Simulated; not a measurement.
Records of electronic-structure calculations.

```json
{"subject": "(GaP)2(ZnS)1 [001] superlattice, started as zinc blende: from the cell to its phonons", "lattice_ang": [[2.7482, 2.7482, -0.0], [-2.7699, 2.7699, -0.0], [2.7591, -0.0109, 8.2066]], "atoms": [["Ga", 0.9972, 0.0028, 0.0055], ["Ga", 0.3307, 0.6693, 0.3385], ["P", 0.4168, 0.0832, 0.1663], ["P", 0.7493, 0.7507, 0.5014], ["S", 0.0821, 0.4179, 0.8357], ["Zn", 0.6737, 0.3263, 0.6526]], "method": "DFT PBE, scalar-relativistic, plane waves, PAW", "program": "unnamed code", "settings_of_one_run": "cutoff 420 eV, 8×8×8 k-mesh, fixed occupations", "cost": "4 runs, 59 min in all on 4 threads of Arm Neoverse V1, shared host (the runs of this entry)", "notes": "The structure was built from a prototype and need not be the compound’s stable phase. The program’s warnings: field response mesh resolution and symmetry narrowed by fft grid. With the field response the log warns that the k mesh is coarse for the force constants too, so the frequencies may not be converged. The starting cell was built on a prototype and not taken from a measurement, so the phase need not exist. With the macroscopic field of the longitudinal modes the top of the zone-centre spectrum lies at 389 cm⁻¹, against 374 cm⁻¹ without it. Averaged over orientations, the strongest Raman line at 532 nm and 300 K is at 347 cm⁻¹, among the modes without the field; their longitudinal partners can be Raman active too. The tensors are the static, non-resonant ones, while 532 nm light (2.33 eV) lies above the computed gap. These are harmonic frequencies at zero temperature: anharmonic shifts, linewidths and thermal expansion are left out.", "results": {"space_group_after_relaxation_within_0p01_a": "Imm2", "volume_per_atom": "20.8 Å³", "gap_on_the_k_mesh": "0.867 eV", "highest_optical_mode_at_the_zone_centre_no_lo_to_term": "374 cm⁻¹", "top_of_the_zone_centre_spectrum_with_the_field": "389 cm⁻¹", "lowest_optical_zone_centre_mode": "81.4 cm⁻¹", "mean_high_frequency_dielectric_constant": "9.32", "mean_static_dielectric_constant": "12.7", "largest_born_charge_third_of_the_trace": "2.55 e", "imaginary_modes_at_gamma_the_only_wavevector_solved": "none"}}
```

[Logs are printed without paths, hosts, clocks, repeated set-up lines and the standing remarks that a program may print on its own settings, such as how far it seeks lower states.]

[Hosts, paths, dates, database ids (printed as entryN), source tags and the programs' standing remarks are cut or masked in the printed files.]
